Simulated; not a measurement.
# What other settings do to the phonons of ZrSeS monolayer, Janus, part 2 of 2

Which inputs matter for the phonons of ZrSeS monolayer, Janus, and which break the run?

DFT PBEsol, scalar-relativistic, plane waves, PAW; PAW set soft_1.

So far, highest frequency on the path or at a solved wavevector (cm⁻¹): step 3 (the dispersion) 320.

### Step 4. Test: a smaller cell

The change under test: a smaller cell. A smaller cell should stiffen most modes. Against the base run the input also has a 2×2×1 q mesh, its own field response in place of the typed tensors and a cap on SCF iterations.

The program solves this slab on a cell height of its own, 29.5 Å, in place of the one typed.

input.yaml

```yaml
crystal:
  lattice:
    - [3.5010673572, 0.0, 0.0]
    - [-1.7505336786, 3.0320132717, 0.0]
    - [0.0, 0.0, 28.5]
  atoms:
    - { symbol: Zr, position: [0.0, 0.0, 0.3349282249] }
    - { symbol: S, position: [0.3333333333, 0.6666666667, 0.3812583973] }
    - { symbol: Se, position: [0.6666666667, 0.3333333333, 0.2804800446] }
  periodic: [true, true, false]
kpoints:
  mp_grid: { grid: [12, 12, 1] }
hamiltonian:
  xc: pbesol
  pseudopotentials: { kind: paw, paw: { folder: soft_1 }, xc_functional: pbe }
scf:
  occupations: { method: fixed }
  max_iter: 50
output:
  eigenvalues: true
phonons:
  method: dfpt
  dielectric: true
  qmesh: [2, 2, 1]
  temperatures: { t_max: 1000, t_step: 50 }
  qpath:
    path:
      - [0.0, 0.0, 0.0]
      - [0.5, 0.0, 0.0]
      - [0.33333333, 0.33333333, 0.0]
      - [0.0, 0.0, 0.0]
    npoints: 10
  isolated: true
```

Command:

```bash
$ dft run input.yaml --threads 4 --pin off --max-ram 16384MiB --backend cpu --events-out ev --progress --plain --runs-dir out
```

Numbers of over 12 decimals in the logs are rounded to 6 here.

The log of the run:

```text
Warning: crystal.periodic: the lattice vector that does not repeat stood 0.000° off the slab's normal, 28.500 Å along it as the deck builds it. The run solves the slab on a vector along the normal, 29.544 Å long, with every atom where it was (on the deck's vector they left 25.63 Å outside them, and the widest stretch free of ions among them is 1.55 Å). A fractional position that the run reports is one of the run's ce [...]
[...]
crystal.periodic: the lattice vector that does not repeat stood 0.000° off the slab's normal, 28.500 Å along it as the deck builds it. The run solves the slab on a vector along the normal, 29.544 Å long, with every atom where it was (on the deck's vector they left 25.63 Å outside them, and the widest stretch free of ions among them is 1.55 Å). A fractional position that the run reports is one of the run's cell, which [...]
[...]
Crystal: 3 atoms, lattice volume = 313.622 Å³
Basis set: ecut = 420 eV, 6129 PW (Γ), exchange–correlation on 48×48×400 points (8 copies of the dense FFT grid, shifted against one another)
Bands: 21, of which v1, the nominal top of the filled ones, is band 17 counted from 1 (16 counted from 0)
Symmetry: 6 space group operations
k-points: 43 of 144 (irreducible under 2 space group operations, time reversal used)
[...]
SCF iter   1: F=—  HF=-10442.312383 eV  |F-HF|=—  |Δ(HF+E_count)|=         —  Δρ=1.98e-2  dr2=2.25e0  ethr=3.10e-3  ⟨swp⟩=7.6  Hψ=5422  notcnv=0  defer=83
[...]
SCF iter  14: F=-10441.582464 eV  HF=-10441.582464 eV  |F-HF|=6.00e-11  |Δ(HF+E_count)|=    0.00e0  Δρ=4.19e-8  dr2=1.73e-11  ethr=1.00e-12  ⟨swp⟩=8.2  Hψ=5702  notcnv=0
SCF 1 converged in 14 iterations: F = -10441.582464 eV  dr2 = 1.73e-11
[...]
Bands: 18, of which v1, the nominal top of the filled ones, is band 17 counted from 1 (16 counted from 0)
k-points: 56
[...]
Eigensolver: Dense (56 Hₖ)
SCF iter   1: F=—  HF=-10441.578123 eV  |F-HF|=—  |Δ(HF+E_count)|=         —  Δρ=5.64e-5  dr2=5.68e-6  ethr=1.00e-1
[...]
SCF iter   5: F=-10441.578125 eV  HF=-10441.578125 eV  |F-HF|=2.04e-8  |Δ(HF+E_count)|=   1.45e-7  Δρ=5.21e-6  dr2=2.63e-8  ethr=1.19e-9
SCF 1 converged in 5 iterations: F = -10441.578125 eV  dr2 = 2.63e-8
[...]
SCF converged after 14 iterations
Free energy (F): -10441.582464 eV
[...]
Internal energy: -10441.582464 eV  (E = F + TS)
E sigma→0 (E₀):  -10441.582464 eV
Fermi energy:    -5.412752 eV
[...]
--- Band table (eV; the first three rows and the last of 43) ---
  k-point 0: bands = [... 13 lower, -8.9572, -7.0865, -5.4128, -5.4128, -4.3452, -4.3452, -3.3754, -0.4919]
  k-point 1: bands = [... 13 lower, -8.9042, -6.8564, -6.1105, -5.7760, -4.2052, -3.9274, -3.2184, -0.6069]
  k-point 2: bands = [... 13 lower, -8.7789, -7.4108, -6.4208, -6.2789, -4.3291, -3.2862, -2.8824, -1.1321]
  k-point 42: bands = [... 13 lower, -8.8073, -8.3233, -8.1609, -7.1298, -3.6779, -3.0304, -1.9286, -0.8562]
[...]
ASR residual: 6.069e-5 → 0.000e0 eV/Å²; symmetrization residual: 1.197e-5 eV/Å²
  ASR residual per site (eV/Å²): 6.07e-5 5.68e-5 3.64e-5
  Γ frequencies (cm⁻¹): 0.00 0.00 0.00 180.20 180.20 268.71 301.39 301.39 371.34
  ε∞ (high-frequency dielectric tensor):
        4.279437    -0.000000     0.000000
        0.000000     4.279437     0.000000
        0.000000     0.000000     1.166645
[...]
7.710173    -0.000000     0.000000
        0.000000     7.710173     0.000000
        0.000000     0.000000     0.391793
[...]
Born effective charges Z* (e; rows j = field, columns β = displacement):
    site 0:
         7.51277   -0.00000    0.00000
        -0.00000    7.51277    0.00000
         0.00000    0.00000    0.34742
    site 1:
        -3.83480    0.00000    0.00000
        -0.00000   -3.83480    0.00000
        -0.00000    0.00000   -0.20028
    site 2:
        -3.67797   -0.00000   -0.00000
         0.00000   -3.67797   -0.00000
        -0.00000   -0.00000   -0.14714
  Z* charge neutrality: 1.306e-3 e pre-enforcement
[...]
optical modes at Γ without the LO–TO term, one row a degenerate level:
      ω (cm⁻¹)  modes    IR ((D/Å)²/amu)
        180.20      2            24.8181
        268.71      1             0.0047
        301.39      2            32.7997
        371.34      1             0.0610
--- Phonons (arbitrary-q DFPT): 2 irreducible q on the 2×2×1 mesh ---
[...]
interpolated dispersion: 31 rows × 9 modes
[...]
zero-point energy: 0.122284 eV/cell   skipped modes (ω ≤ 0): 9, of them read as no rigid motion or as one in doubt: 6 (1.125e-1 modes/cell left out, lowest -10.64 cm⁻¹)   left out of the sums: 1.33e-2 of the cell's modes: C_V's classical limit lies that fraction below 3 k_B per atom; for a crystal, a wire or a layer, F and S can be off by more, and a phonons.interpolated_qmesh denser along its periods is the remedy for the sampling
```

It took 3.4 min on 4 threads of Arm Neoverse V1, shared host; peak memory 1.7 GiB.

The run finished. A setting was moved off its sound value on purpose, so it serves as a test and not as the result.

The fault put into the input: a cell 5 % too short on each side.

### Step 5. Test: a typed displacement of 0.01 Å

The change under test: a typed displacement of 0.01 Å. A short step drowns in force noise and a long one picks up anharmonic terms. Against the base run the input also has finite displacements, to which this key belongs, in place of linear response, in a 2×2×1 supercell and no typed dielectric and Born tensors.

input.yaml, the sections that differ from step 4:

```yaml
crystal:
  lattice:
    - [3.6853340602, 0.0, 0.0]
    - [-1.8426670301, 3.1915929175, 0.0]
    - [0.0, 0.0, 30.0]
  atoms:
    - { symbol: Zr, position: [0.0, 0.0, 0.3349282249] }
    - { symbol: S, position: [0.3333333333, 0.6666666667, 0.3812583973] }
    - { symbol: Se, position: [0.6666666667, 0.3333333333, 0.2804800446] }
  periodic: [true, true, false]
scf:
  occupations: { method: fixed }
phonons:
  method: fd
  supercell: [2, 2, 1]
  temperatures: { t_max: 1000, t_step: 50 }
  qpath:
    path:
      - [0.0, 0.0, 0.0]
      - [0.5, 0.0, 0.0]
      - [0.33333333, 0.33333333, 0.0]
      - [0.0, 0.0, 0.0]
    npoints: 10
  amplitude: 0.01
# kpoints, hamiltonian, output: as in step 4
```

The log of the run:

```text
[...]
Crystal: 12 atoms, lattice volume = 1411.450 Å³
Basis set: ecut = 420 eV, 27701 PW (Γ), exchange–correlation on 100×100×432 points (8 copies of the dense FFT grid, shifted against one another)
Bands: 82, of which v1, the nominal top of the filled ones, is band 68 counted from 1 (67 counted from 0)
Symmetry: 24 space group operations
k-points: 7 of 36 (time reversal used)
[...]
SCF iter   1: F=—  HF=-41768.409449 eV  |F-HF|=—  |Δ(HF+E_count)|=         —  Δρ=1.26e-7  dr2=3.03e-10  ethr=7.35e-12  ⟨swp⟩=3.0  Hψ=1449  notcnv=0
[...]
SCF iter   2: F=-41768.409449 eV  HF=-41768.409449 eV  |F-HF|=1.89e-10  |Δ(HF+E_count)|=  7.28e-11  Δρ=4.69e-8  dr2=1.87e-10  ethr=1.00e-12  ⟨swp⟩=6.6  Hψ=2308  notcnv=0
SCF 1 converged in 2 iterations: F = -41768.409449 eV  dr2 = 1.87e-10
[...]
Symmetry: 2 space group operations
k-points: 13 of 36 (time reversal used)
iter 1 solved again at ethr=2.61e-7 eV; its pass at ethr=3.10e-3 eV (dr2=3.55e-4 eV) is discarded
[...]
SCF iter  10: F=-41768.408999 eV  HF=-41768.408999 eV  |F-HF|=1.89e-10  |Δ(HF+E_count)|=  6.62e-10  Δρ=4.71e-8  dr2=7.38e-11  ethr=1.00e-12  ⟨swp⟩=7.1  Hψ=4768  notcnv=0
SCF 2 converged in 10 iterations: F = -41768.408999 eV  dr2 = 7.38e-11
[...]
SCF iter   7: F=-41768.409001 eV  HF=-41768.409001 eV  |F-HF|=6.55e-11  |Δ(HF+E_count)|=  3.78e-10  Δρ=2.78e-8  dr2=1.27e-11  ethr=1.00e-12  ⟨swp⟩=6.9  Hψ=4594  notcnv=0
SCF 3 converged in 7 iterations: F = -41768.409001 eV  dr2 = 1.27e-11
[...]
SCF iter  10: F=-41768.409092 eV  HF=-41768.409092 eV  |F-HF|=4.73e-10  |Δ(HF+E_count)|=  8.08e-10  Δρ=2.95e-8  dr2=1.72e-11  ethr=1.00e-12  ⟨swp⟩=6.3  Hψ=5328  notcnv=0
SCF 4 converged in 10 iterations: F = -41768.409092 eV  dr2 = 1.72e-11
[...]
SCF iter   6: F=-41768.409084 eV  HF=-41768.409084 eV  |F-HF|=1.75e-10  |Δ(HF+E_count)|=  3.93e-10  Δρ=5.00e-8  dr2=1.78e-11  ethr=1.00e-12  ⟨swp⟩=7.8  Hψ=5146  notcnv=0
SCF 5 converged in 6 iterations: F = -41768.409084 eV  dr2 = 1.78e-11
[...]
SCF iter  10: F=-41768.409119 eV  HF=-41768.409119 eV  |F-HF|=1.28e-9  |Δ(HF+E_count)|=   1.50e-9  Δρ=3.42e-8  dr2=2.22e-11  ethr=1.00e-12  ⟨swp⟩=7.1  Hψ=4730  notcnv=0
SCF 6 converged in 10 iterations: F = -41768.409119 eV  dr2 = 2.22e-11
[...]
SCF iter   6: F=-41768.409127 eV  HF=-41768.409127 eV  |F-HF|=2.33e-10  |Δ(HF+E_count)|=  8.95e-10  Δρ=6.06e-8  dr2=7.71e-11  ethr=1.00e-12  ⟨swp⟩=7.7  Hψ=4977  notcnv=0
SCF 7 converged in 6 iterations: F = -41768.409127 eV  dr2 = 7.71e-11
SCF converged after 2 iterations
Free energy (F): -41768.409449 eV
[...]
Internal energy: -41768.409449 eV  (E = F + TS)
E sigma→0 (E₀):  -41768.409449 eV
Fermi energy:    -5.784076 eV
[...]
--- Forces (eV/Å), atoms counted from 1 ---
  atom   1  Zr    -0.00000000     0.00000000     0.00010200
  atom   2  S     -0.00000000    -0.00000000    -0.00006912
  atom   3  Se     0.00000000     0.00000000    -0.00003468
  atom   4  Zr     0.00000000     0.00000000     0.00010200
  atom   5  S     -0.00000000    -0.00000000    -0.00006912
  atom   6  Se     0.00000000     0.00000000    -0.00003468
  atom   7  Zr     0.00000000     0.00000000     0.00010200
  atom   8  S      0.00000000    -0.00000000    -0.00006912
  atom   9  Se    -0.00000000     0.00000000    -0.00003468
  atom  10  Zr    -0.00000000     0.00000000     0.00010200
  atom  11  S      0.00000000    -0.00000000    -0.00006912
  atom  12  Se     0.00000000     0.00000000    -0.00003468
  max |Σ_I F_I| component: 7.21e-6 eV/Å
--- Band table (eV; the first three rows and the last of 7) ---
  k-point 0: bands = [... 64 lower, -6.8316, -6.8316, -5.7841, -5.7841, -5.2114, -5.2114, -5.2114, -4.5881, ... 10 higher]
  k-point 1: bands = [... 64 lower, -6.8826, -6.8439, -6.3420, -6.0402, -5.1644, -4.9196, -4.9196, -4.5059, ... 10 higher]
  k-point 2: bands = [... 64 lower, -6.9789, -6.8427, -6.5780, -6.4451, -5.0382, -4.6090, -4.4033, -4.4033, ... 10 higher]
  k-point 6: bands = [... 64 lower, -7.4220, -6.6431, -6.6431, -6.6431, -4.2785, -4.2785, -4.2785, -3.8342, ... 10 higher]
--- Phonons: 6 displaced members + reference (amplitude 0.01 Å, Σ member SCF iterations 49) ---
  symmetry images taken by strict's conditions (phonons.symmetry_images: auto; settled by no image being taken that strict refuses)
  ASR residual: 9.303e-4 → 0.000e0 eV/Å²; symmetrization residual: 2.700e-4 eV/Å²
  largest component of a force at the reference: 1.0e-4 eV/Å
  ASR residual per site (eV/Å²): 9.30e-4 8.15e-4 5.42e-4
  Γ frequencies (cm⁻¹): 0.00 0.00 0.00 116.66 116.66 223.11 223.11 227.63 319.50
[...]
```

It took 3.9 min on 4 threads; peak memory 3.2 GiB; 15 min of CPU time.

Numbers from this step:

* atoms in the supercell: 12
* sum-rule residual before enforcement: 9.30e-4 eV/Å²
* mean frequency: 175.5 cm⁻¹
* highest optical mode at the zone centre (no LO-TO term): 319.5 cm⁻¹
* lowest optical zone-centre mode: 116.7 cm⁻¹
* zero-point energy per atom: 32.63 meV
* heat capacity at 300 K: 23.27 J/(mol atoms K)
* vibrational entropy at 300 K: 33.28 J/(mol atoms K)

Without the LO-TO term. Patterns of degenerate modes are one choice out of their space. Modes at Γ, with each element's share of the kinetic energy:

```
mode  frequency (cm⁻¹)  symmetry  Zr %  S %  Se %
   1               0.0  acoustic    45   16    39
   2               0.0  acoustic    45   16    39
   3               0.0  acoustic    45   16    39
   4             116.7         E    48    0    52
   5             116.7         E    48    0    52
   6             223.1         E     7   84     9
   7             223.1         E     7   84     9
   8             227.6        A1    22   18    60
   9             319.5        A1    33   66     1
```

With finite displacements and a typed displacement of 0.01 Å in place of linear response, the modes at Γ move by up to 0.1 cm⁻¹.

### Step 6. Outcome

- highest optical mode at the zone centre (no LO-TO term), base: 319 cm⁻¹
- lowest optical zone-centre mode, base: 117 cm⁻¹
- highest optical mode at the zone centre (no LO-TO term), a typed displacement of 0.01 Å: 320 cm⁻¹
- lowest optical zone-centre mode, a typed displacement of 0.01 Å: 117 cm⁻¹

In words: Of the tests that ran, the largest move (78.3 cm⁻¹) comes with a smaller cell. With a smaller cell the modes at Γ move by up to 78.3 cm⁻¹, and the result is not to be trusted. With finite displacements and a typed displacement of 0.01 Å in place of linear response, the modes at Γ move by up to 0.1 cm⁻¹. In a sheet or slab the interpolated bending branch near Γ is rough, since the rotational sum rule isn't imposed. Dielectric tensors refer to the cell with its vacuum. The program warns that the interpolation holds no quadrupole term, so branches close to Γ can be off in this crystal. The PAW files were made for PBE and serve the other functionals too. The starting cell was built on a prototype and not taken from a measurement. These are harmonic frequencies at zero temperature: anharmonic shifts, linewidths and thermal expansion are left out.

[Logs are printed without paths, hosts, clocks, repeated set-up lines and the standing remarks that a program may print on its own settings, such as how far it seeks lower states.]

[Hosts, paths, dates, database ids (printed as entryN), source tags and the programs' standing remarks are cut or masked in the printed files.]
